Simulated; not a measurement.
# Graphene armchair nanoribbon, H-capped (96 atoms): cost and accuracy of settings, part 2 of 3

One fixed geometry of graphene armchair nanoribbon, H-capped (96 atoms) is solved on a ladder of settings. A setting counts as converged where the r.m.s. difference of forces stays under 1 % of the r.m.s. force.

Kohn-Sham DFT, PBE+D3(BJ), PAW (set soft_2), plane waves.

The cell: 80 C and 16 H. The main run has no spin polarisation. Only the Γ point is sampled in the main run, in a cell whose periodic width is 17 Å.

So far. Step 3 (K-mesh 2×1×1): Forces differ from the reference by 59 meV/Å r.m.s., 4.9 % of their size, over a tolerance of 1 %; the energy by -4.0 meV/atom. It took 27 s and 11 cycles; the reference's time can't be set against it, since the two runs asked for unlike analyses. This is the tighter run, so the reference isn't converged in this setting (nor is this run shown to be). Step 4 (Functional RPBE+D3(BJ)): Forces differ from the reference by 45 meV/Å r.m.s., 3.7 % of their size.

### 5. Dispersion D3(BJ)+ATM

The three-body term is added to the pairwise D3(BJ) of the reference. Such a term doesn't depend on the density, so the levels stay.

This step: Kohn-Sham DFT, PBE+D3(BJ) with three-body term, PAW (set soft_2), plane waves.

Input file input.yaml:

```yaml
crystal:
  lattice:
    - [17.04338, 0.0, 0.0]
    - [0.0, 22.95794, 0.0]
    - [0.0, 0.0, 10.0]
  atoms:
    [... the 96 atom lines of step 2 ...]
kpoints:
  mp_grid: { grid: [1, 1, 1] }
hamiltonian:
  xc: pbe
  dispersion: d3bjatm
scf:
  occupations: { method: fermi_dirac, width: 0.05 }
output:
  forces: true
  populations: true
  dos:
    method: { smearing: { sigma: 0.15 } }
    de: 0.1
    projected:
      site_lists:
        C: [C]
        H: [H]
        sheet: [0, 1, 2, 3, 4, 5, 6, 7, 8, 9, 10, 11, 12, 13, 14, 15, 16, 17, 18, 19, 20, 21, 22, 23, 24, 25, 26, 27, 28, 29, 30, 31, 32, 33, 34, 35, 36, 37, 38, 39, 40, 41, 42, 43, 44, 45, 46, 47, 48, 49, 50, 51, 52, 53, 54, 55, 56, 57, 58, 59, 60, 61, 62, 63, 64, 65, 66, 67, 68, 69, 70, 71, 72, 73, 74, 75, 76, 77, 78, 79]
        hydrogen: [80, 81, 82, 83, 84, 85, 86, 87, 88, 89, 90, 91, 92, 93, 94, 95]
  eigenvalues: true
```

Run with:

```console
dft run input.yaml --threads 8 --pin off --max-ram 15872MiB --backend cpu --events-out ev --progress --plain --runs-dir out
```

Numbers of over 12 decimals in the logs are rounded to 6 here.

Output:

```text
[...]
Crystal: 96 atoms, lattice volume = 3912.809 Å³
Basis set: ecut = 420 eV, 76457 PW (Γ), exchange–correlation on 240×320×144 points (8 copies of the dense FFT grid, shifted against one another)
Bands: 264, of which v1, the nominal top of the filled ones, is band 168 counted from 1 (167 counted from 0)
Symmetry: 1 space group operations
[...]
k-points: 1
[...]
SCF iter   1: F=—  HF=-20331.888243 eV  |F-HF|=—  |Δ(HF+E_count)|=         —  Δρ=2.00e-3  dr2=4.88e-1  ethr=1.77e-3  ⟨swp⟩=7.0  Hψ=1211  notcnv=0  defer=75
[...]
SCF iter  10: F=—  HF=-20331.814974 eV  |F-HF|=—  |Δ(HF+E_count)|=   8.86e-7  Δρ=2.52e-6  dr2=1.76e-7  ethr=2.23e-10  ⟨swp⟩=2.0  Hψ=299  notcnv=0  defer=83
SCF iter  11: F=-20331.814975 eV  HF=-20331.814975 eV  |F-HF|=1.36e-7  |Δ(HF+E_count)|=   6.68e-7  Δρ=9.25e-7  dr2=3.41e-8  ethr=2.98e-11  ⟨swp⟩=30.0  Hψ=2765  notcnv=0
SCF 1 converged in 11 iterations: F = -20331.814975 eV  dr2 = 3.41e-8
[...]
SCF converged after 11 iterations
Free energy (F): -20331.814975 eV
[...]
Internal energy: -20331.814902 eV  (E = F + TS)
E sigma→0 (E₀):  -20331.814939 eV
Entropy (-TS):   -0.000072 eV (-0.001 meV/atom)
Fermi energy:    -1.882021 eV
[...]
Σ components = -20331.814975   (vs F -20331.814975, Δ=0.00e0)
--- Forces (eV/Å), atoms counted from 1 ---
  atom   1  C      1.08485190    -1.72515905     0.18641075
  atom   2  C      2.04997248     2.97153475    -0.23355215
  atom   3  C     -2.78095207    -3.49579739     0.09532602
  atom   4  C      1.11731884     2.89827567    -0.02297036
[...]
atom  96  H      0.08461728     0.45268127     0.05687092
  max |Σ_I F_I| component: 4.46e-5 eV/Å
--- Band table (eV) ---
[...]
--- Löwdin populations: 96 sites ---
  site symbol       q [e]
     0      C      3.9542
     1      C      4.1369
     2      C      4.1043
[...]
95      H      0.8008
  spilling = 0.011545 (of n_electrons = 336.000000)
```

The job ended after 13 s (8 threads of Intel Xeon 6975P-C (Granite Rapids), shared host; peak memory 3.5 GiB).

Forces differ from the reference by 0.39 meV/Å r.m.s., 0.032 % of their size.

### 6. Cutoff 350 eV

A lower cutoff means fewer plane waves; the question is what that does to the forces. It goes from 420 to 350 eV.

This step: Kohn-Sham DFT, PBE+D3(BJ), PAW (set soft_2), plane waves.

input.yaml, as its differences from that of step 5:

```diff
@@ -11,3 +11,3 @@
   xc: pbe
-  dispersion: d3bjatm
+  dispersion: d3bj
 scf:
@@ -27 +27,3 @@
   eigenvalues: true
+basis:
+  ecutwfc: "350 eV"
```

Output:

```text
Warning: basis.ecutwfc = 350 eV is below the records' recommended 420 eV, and the density's cutoff is lower with it unless basis.ecutrho_ratio is high enough to keep the records' density cutoff: compare with a run at a higher cutoff
[...]
Crystal: 96 atoms, lattice volume = 3912.809 Å³
Basis set: ecut = 350 eV, 58167 PW (Γ), exchange–correlation on 216×288×128 points (8 copies of the dense FFT grid, shifted against one another)
Bands: 264, of which v1, the nominal top of the filled ones, is band 168 counted from 1 (167 counted from 0)
Symmetry: 1 space group operations
[...]
k-points: 1
[...]
SCF iter   1: F=—  HF=-20329.591318 eV  |F-HF|=—  |Δ(HF+E_count)|=         —  Δρ=2.33e-3  dr2=4.75e-1  ethr=1.77e-3  ⟨swp⟩=6.0  Hψ=1207  notcnv=0  defer=75
[...]
SCF iter  10: F=—  HF=-20329.550803 eV  |F-HF|=—  |Δ(HF+E_count)|=   5.79e-7  Δρ=2.57e-6  dr2=2.17e-7  ethr=2.64e-10  ⟨swp⟩=2.0  Hψ=299  notcnv=0  defer=83
SCF iter  11: F=-20329.550804 eV  HF=-20329.550804 eV  |F-HF|=3.78e-8  |Δ(HF+E_count)|=   1.72e-7  Δρ=9.28e-7  dr2=2.83e-8  ethr=2.98e-11  ⟨swp⟩=30.0  Hψ=2766  notcnv=0
SCF 1 converged in 11 iterations: F = -20329.550804 eV  dr2 = 2.83e-8
[...]
SCF converged after 11 iterations
Free energy (F): -20329.550804 eV
[...]
Internal energy: -20329.550732 eV  (E = F + TS)
E sigma→0 (E₀):  -20329.550768 eV
Entropy (-TS):   -0.000072 eV (-0.001 meV/atom)
Fermi energy:    -1.879551 eV
[...]
Σ components = -20329.550804   (vs F -20329.550804, Δ=0.00e0)
--- Forces (eV/Å), atoms counted from 1 ---
  atom   1  C      1.09961962    -1.73709670     0.18718662
  atom   2  C      2.04990574     3.00308360    -0.23384179
  atom   3  C     -2.80229353    -3.49622884     0.09489354
  atom   4  C      1.13309749     2.92514501    -0.02287573
[...]
atom  96  H      0.07007195     0.48149394     0.05634763
  max |Σ_I F_I| component: 2.57e-5 eV/Å
--- Band table (eV) ---
[...]
--- Löwdin populations: 96 sites ---
  site symbol       q [e]
     0      C      3.9540
     1      C      4.1371
     2      C      4.1045
[...]
95      H      0.8004
  spilling = 0.011579 (of n_electrons = 336.000000)
```

Elapsed: 8.9 s, on 8 threads; peak memory 2.8 GiB.

The program notes that the cutoff lies under the one recommended for these potentials.

Forces differ from the reference by 13 meV/Å r.m.s., 1.1 % of their size, over a tolerance of 1 %; the energy by +23 meV/atom.

### 7. Other settings

Changed here: basis.precision = "f64", magnetization.spin_polarized = true, scf.eigensolver.kind = "davidson" and starting moments = "other".

input.yaml, as its differences from that of step 6:

```diff
@@ -6,3 +6,13 @@
   atoms:
-    [... the 96 atom lines of step 2 ...]
+    - { symbol: C, position: [0.04174, 0.31312, 0.49847], spin: 0.2 }
+    - { symbol: C, position: [0.08357, 0.25754, 0.50182], spin: 0.2 }
+    - { symbol: C, position: [0.16673, 0.25979, 0.50094], spin: 0.2 }
+    - { symbol: C, position: [0.2072, 0.31032, 0.49937], spin: 0.2 }
+    [... 86 atom lines left out ...]
+    - { symbol: H, position: [0.57387, 0.78159, 0.4979], spin: 0.2 }
+    - { symbol: H, position: [0.67576, 0.78235, 0.49865], spin: 0.2 }
+    - { symbol: H, position: [0.80183, 0.21983, 0.50105], spin: 0.2 }
+    - { symbol: H, position: [0.947, 0.2182, 0.49978], spin: 0.2 }
+    - { symbol: H, position: [0.82186, 0.78114, 0.49949], spin: 0.2 }
+    - { symbol: H, position: [0.9264, 0.78246, 0.50247], spin: 0.2 }
 kpoints:
@@ -14,2 +24,3 @@
   occupations: { method: fermi_dirac, width: 0.05 }
+  eigensolver: { kind: davidson }
 output:
@@ -18,3 +29,3 @@
   dos:
-    method: { smearing: { sigma: 0.15 } }
+    method: { smearing: { sigma: 0.1 } }
     de: 0.1
@@ -28,2 +39,4 @@
 basis:
-  ecutwfc: "350 eV"
+  precision: f64
+magnetization:
+  spin_polarized: true
```

Output:

```text
[...]
Crystal: 96 atoms, lattice volume = 3912.809 Å³
Basis set: ecut = 420 eV, 76457 PW (Γ), exchange–correlation on 240×320×144 points (8 copies of the dense FFT grid, shifted against one another)
Bands: 274, of which v1, the nominal top of the filled ones, is band 168 counted from 1 (167 counted from 0)
Symmetry: 1 space group operations
[...]
k-points: 1
[...]
Starting moments: Σ|m| = 19.2 μB on 96 of 96 sites
[...]
iter 1 solved again at ethr=4.09e-2 eV; its pass at ethr=1.00e-1 eV (dr2=1.37e2 eV) is discarded
SCF iter   1: F=—  HF=-20384.717552 eV  |F-HF|=—  |Δ(HF+E_count)|=         —  Δρ=3.45e-2 (↑2.67e-2 ↓3.45e-2)  dr2=1.38e2  dr2_m=2.09e0  M=0.004 μB ∫|m|=0.582 μB  β_m=0.30  ethr=4.09e-2  ⟨swp⟩=3.5  Hψ=3222  notcnv=0
[...]
spin=Collinear: Resta preconditioning applied to the charge; magnetization (m = ρ↑ − ρ↓) channel mixes plain (no charge-response kernel on spin).
SCF iter   2: F=—  HF=-20349.117319 eV  |F-HF|=—  |Δ(HF+E_count)|=    3.56e1  Δρ=2.21e-2 (↑1.68e-2 ↓2.21e-2)  dr2=4.97e1  dr2_m=1.03e0  M=0.001 μB ∫|m|=0.413 μB  β_m=0.30  ethr=4.09e-2  ⟨swp⟩=14.0  Hψ=1443  notcnv=0
[...]
SCF iter   6: F=—  HF=-20331.739252 eV  |F-HF|=—  |Δ(HF+E_count)|=   4.78e-2  Δρ=1.49e-3 (↑1.49e-3 ↓1.35e-3)  dr2=2.57e-2  dr2_m=6.08e-2  M=0.000 μB ∫|m|=0.148 μB  β_m=0.30  ethr=3.10e-5  ⟨swp⟩=7.0  Hψ=1071  notcnv=0  defer=10
[...]
spin-set hold released at iteration 6 (site moments contracting): the magnetisation degrees of freedom join the quasi-Newton model from the next iteration; the mixer history was flushed
SCF iter   7: F=—  HF=-20331.768075 eV  |F-HF|=—  |Δ(HF+E_count)|=   2.88e-2  Δρ=1.04e-3 (↑1.04e-3 ↓9.56e-4)  dr2=1.07e-2  dr2_m=3.04e-2  M=0.000 μB ∫|m|=0.113 μB  β_m=0.61  ethr=7.65e-6  ⟨swp⟩=11.0  Hψ=1066  notcnv=0  defer=2
[...]
SCF iter  18: F=-20331.799232 eV  HF=-20331.799232 eV  |F-HF|=3.14e-9  |Δ(HF+E_count)|=   2.42e-9  Δρ=1.08e-7 (↑1.04e-7 ↓1.08e-7)  dr2=3.46e-9  dr2_m=2.70e-10  M=-0.000 μB ∫|m|=0.000 μB  ethr=2.17e-12 (applied; sched 1.00e-12)  ⟨swp⟩=3.0  Hψ=917  notcnv=0
SCF 1 converged in 18 iterations: F = -20331.799232 eV  dr2 = 3.46e-9
[...]
WARN: the starting moments were not kept: the SCF closed with an absolute magnetisation of 1.2e-4 μB, where they sum to 19.2 μB in size (96 sites). That is at most 0.1 of that sum. Measured as dr2_m measures the in/out step, that magnetisation stands 2.3e-10 eV from none, [...]
SCF converged after 18 iterations
Magnetization: -0.0000 μB (168.0000 up, 168.0000 down)
Absolute magnetization: 0.0001 μB (∫|ρ↑−ρ↓|, with the PAW one-centre terms)
[...]
Per-site moments (μB) at R_I (Å): [(-1.075489130087349e-6, 0.582082), (8.096300848705496e-7, 0.435998), (-1.3360394898012146e-6, 0.465663), (1.17999593769431e-6, 0.556760), (-8.42603014721796e-7, 0.570858), [...]
Free energy (F): -20331.799232 eV
[...]
Internal energy: -20331.799160 eV  (E = F + TS)
E sigma→0 (E₀):  -20331.799196 eV
Entropy (-TS):   -0.000072 eV (-0.001 meV/atom)
Fermi energy:    -1.882039 eV
[...]
--- Forces (eV/Å), atoms counted from 1 ---
  atom   1  C      1.08525054    -1.72490938     0.18638770
  atom   2  C      2.04983206     2.97157500    -0.23350438
  atom   3  C     -2.78079376    -3.49566996     0.09533642
  atom   4  C      1.11686278     2.89846029    -0.02298169
  atom   5  C      0.56705509     2.63245601    -0.02231154
  atom   6  C      1.28775572    -2.16217050    -0.16424173
  atom   7  C     -1.65616281     0.22248503     0.03310261
  atom   8  C      1.26593425    -0.88882441     0.06604657
  atom   9  C     -0.31783159    -2.64571963    -0.08695339
  atom  10  C     -0.77328304     0.60455675    -0.17927134
  atom  11  C     -1.24482377     0.34326790     0.37712264
  atom  12  C      1.11404521    -0.52752846    -0.48545878
  atom  13  C     -0.18703486     3.17523693     0.03372865
  atom  14  C      2.26344245     0.06555228     0.17119592
[...]
atom  95  H      0.61121388     1.10696181    -0.01572547
  atom  96  H      0.08479016     0.45283127     0.05688254
  max |Σ_I F_I| component: 2.59e-5 eV/Å
--- Band table (eV) ---
[...]
--- Löwdin populations: 96 sites ---
  site symbol       q [e]    m [muB]
     0      C      3.9542    -0.0000
     1      C      4.1369     0.0000
     2      C      4.1043    -0.0000
[...]
95      H      0.8008    -0.0000
  spilling = 0.011545 (of n_electrons = 336.000000)
```

Wall time 42 s (8 threads); peak memory 5.8 GiB; 5.4 min of CPU time.

The program notes that starting moments were not kept.

Forces differ from the reference by 0.011 meV/Å r.m.s., 0.001 % of their size. It took 42 s and 18 cycles; the reference's time can't be set against it, since the two runs asked for unlike analyses. The model changes along with numerical settings, so these numbers mix the two.

### 8. What each setting buys

Each row is set against the plane-wave reference (Kohn-Sham DFT, PBE+D3(BJ), PAW (set soft_2), plane waves; r.m.s. force component 1.21 eV/Å). Energies are set beside the reference only for runs with its functional, potentials and electron count. Times are for 8 threads of Intel Xeon 6975P-C (Granite Rapids), shared host. The reference's time includes ELF and grids, which some other runs skip.

| run | Δ force, r.m.s. (meV/Å) | share of r.m.s. force (%) | Δ energy (meV/atom) | Δ gap (eV) | cycles | time | host memory (GiB) |
| --- | --- | --- | --- | --- | --- | --- | --- |
| reference | - | - | - | - | 11 | 15 s | 3.5 |
| k-mesh 2×1×1 | 58.6 | 4.86 | -4.01 | 6.0e-4 | 11 | 27 s | 9.9 |
| functional RPBE+D3(BJ) | 44.6 | 3.70 | - | 0.0014 | 11 | 13 s | 3.5 |
| dispersion D3(BJ)+ATM | 0.388 | 0.0322 | - | 0 | 11 | 13 s | 3.5 |
| cutoff 350 eV | 13.5 | 1.12 | 23.4 | 0.0013 | 11 | 8.9 s | 2.8 |
| basis.precision = "f64", magnetization.spin_polarized = true, scf.eigensolver.kind = "davidson" and starting moments = "other" | 0.011 | 0.001 | 0 | 0 | 18 | 42 s | 5.8 |

### 9. What the reference run shows

The comparisons rest on this run, so its electronic structure is set out here.

Length of the force by element:

| element | coordination | atoms | mean length of the force (eV/Å) | spread | least | most |
| --- | --- | --- | --- | --- | --- | --- |
| C | all | 80 | 1.99 | 1.02 | 0.288 | 4.84 |
| H | all | 16 | 0.955 | 0.606 | 0.39 | 2.65 |

Intrinsic-atomic-orbital charges by element:

| element | coordination | atoms | mean charge (e) | spread | least | most |
| --- | --- | --- | --- | --- | --- | --- |
| C | all | 80 | -0.035 | 0.0702 | -0.194 | 0.0056 |
| H | all | 16 | 0.175 | 0.0121 | 0.142 | 0.192 |

By region:

| region | atoms | mean length of the force (eV/Å) | net charge (e) |
| --- | --- | --- | --- |
| sheet | 80 | 1.99 | -2.8 |
| hydrogen | 16 | 0.955 | 2.8 |

States in the cell by windows of 1 eV, zero at the Fermi level; the larger projections on atomic orbitals stand beside the total:

| from (eV) | to (eV) | total | sheet | C p | H s | hydrogen | C s |
| --- | --- | --- | --- | --- | --- | --- | --- |
| -18 | -17 | 12.3 | 11.9 | 3.6 | 0.2 | 0.2 | 8.3 |
| -17 | -16 | 12.3 | 11.9 | 4.4 | 0.2 | 0.2 | 7.4 |
| -16 | -15 | 15.6 | 14.9 | 6.1 | 0.4 | 0.4 | 8.8 |
| -15 | -14 | 18.1 | 17.3 | 7.1 | 0.6 | 0.6 | 10.2 |
| -14 | -13 | 7.5 | 7.3 | 3.9 | 0.2 | 0.2 | 3.3 |
| -13 | -12 | 18.5 | 17.5 | 11.5 | 0.7 | 0.7 | 6.0 |
| -12 | -11 | 10.1 | 9.4 | 6.2 | 0.6 | 0.6 | 3.2 |
| -11 | -10 | 15.9 | 15.2 | 11.4 | 0.5 | 0.5 | 3.8 |
| -10 | -9 | 14.2 | 13.0 | 10.1 | 1.1 | 1.1 | 2.9 |
| -9 | -8 | 18.3 | 16.8 | 14.5 | 1.3 | 1.3 | 2.3 |
| -8 | -7 | 25.4 | 23.5 | 21.5 | 1.4 | 1.4 | 2.0 |
| -7 | -6 | 41.6 | 38.9 | 37.3 | 2.2 | 2.2 | 1.7 |
| -6 | -5 | 32.9 | 30.7 | 30.1 | 1.9 | 1.9 | 0.6 |
| -5 | -4 | 24.9 | 23.7 | 23.3 | 1.1 | 1.1 | 0.3 |
| -4 | -3 | 26.6 | 26.0 | 25.9 | 0.5 | 0.5 | 0.1 |
| -3 | -2 | 14.7 | 14.6 | 14.6 | 0.0 | 0.0 | 0.0 |
| -2 | -1 | 7.4 | 7.3 | 7.3 | 0.0 | 0.0 | 0.0 |
| -1 | 0 | 4.0 | 4.0 | 4.0 | 0.0 | 0.0 | 0.0 |
| 0 | 1 | 4.0 | 4.0 | 4.0 | 0.0 | 0.0 | 0.0 |
| 1 | 2 | 16.8 | 16.1 | 16.1 | 0.0 | 0.0 | 0.0 |
| 2 | 3 | 9.6 | 7.9 | 7.9 | 0.2 | 0.2 | 0.1 |
| 3 | 4 | 33.5 | 15.6 | 14.9 | 2.1 | 2.1 | 0.7 |
| 4 | 5 | 35.2 | 8.7 | 7.9 | 1.7 | 1.7 | 0.8 |

The curve was stored every 0.10 eV, coarse against its broadening of 0.08 eV, so these counts are rough.

Between -20 and -18 eV lie 16 more states.

The levels nearest the highest filled one (over half full), pooled over k-points and spins:

| level less the highest filled one (eV) | occupation |
| --- | --- |
| -1.42 | 2 |
| -1.31 | 2 |
| -1.26 | 2 |
| -1.05 | 2 |
| -0.132 | 2 |
| 0 | 2 |
| 1.05 | 0 |
| 1.16 | 0 |
| 1.88 | 0 |
| 2.06 | 0 |
| 2.12 | 0 |
| 2.18 | 0 |

ELF in the ab plane at fractional z = 0.495, with atoms of C and H within 0.2 Å of it. It is the smooth field of the valence electrons, not physical close to the nuclei.

Values in units of 1e-1, 13 rows by 16 columns, each cell a mean:
```
0.0 0.0 0.0 0.0 0.0 0.0 0.0 0.0 0.0 0.0 0.0 0.0 0.0 0.0 0.0 0.0
0.1 0.3 0.1 0.2 0.1 0.2 0.2 0.2 0.1 0.2 0.1 0.2 0.1 0.2 0.2 0.2
4.3 7.2 5.4 5.7 4.1 6.8 5.6 5.6 4.1 6.8 5.4 5.6 4.1 6.6 5.4 5.6
5.3 5.6 5.0 5.5 5.3 5.7 5.0 5.4 5.3 5.7 5.0 5.5 5.3 5.7 5.0 5.5
5.2 5.4 4.8 5.4 5.2 5.3 4.8 5.5 5.3 5.3 4.8 5.5 5.3 5.3 4.8 5.4
5.0 5.8 5.6 5.7 5.0 5.8 5.6 5.7 5.0 5.8 5.6 5.8 5.0 5.8 5.6 5.7
4.7 5.1 4.9 5.1 4.7 5.1 5.0 5.1 4.7 5.1 4.9 5.1 4.7 5.1 4.9 5.1
5.8 5.9 5.0 6.0 5.8 5.9 5.0 6.0 5.8 5.9 5.1 5.9 5.8 5.9 5.2 5.9
4.8 5.1 4.9 5.1 4.8 5.1 4.8 5.1 4.8 5.1 4.9 5.1 4.8 5.0 4.9 5.1
5.1 5.9 5.7 6.0 5.3 6.0 5.8 6.1 5.2 5.9 5.7 6.1 5.3 5.9 5.7 6.1
4.6 5.0 3.5 6.2 5.3 5.0 3.5 6.4 4.4 4.7 3.7 6.4 4.3 4.4 3.5 6.1
0.0 0.0 0.0 0.1 0.1 0.1 0.0 0.1 0.0 0.0 0.0 0.1 0.0 0.0 0.0 0.1
0.0 0.0 0.0 0.0 0.0 0.0 0.0 0.0 0.0 0.0 0.0 0.0 0.0 0.0 0.0 0.0
```
Columns run along a (17.0 Å), rows up along b (23.0 Å). Atoms in or near the plane, at fractional coordinates: C at (0.04, 0.31), C at (0.08, 0.26), C at (0.17, 0.26), C at (0.21, 0.31), C at (0.04, 0.42), C at (0.08, 0.37), C at (0.17, 0.37), C at (0.21, 0.42), C at (0.04, 0.53), C at (0.08, 0.47), C at (0.17, 0.47), C at (0.21, 0.53), C at (0.04, 0.63), C at (0.08, 0.58) and more.

[end of part 2 of 3]

[Logs are printed without paths, hosts, clocks, repeated set-up lines and the standing remarks that a program may print on its own settings, such as how far it seeks lower states.]

[Hosts, paths, dates, database ids (printed as entryN), source tags and the programs' standing remarks are cut or masked in the printed files.]
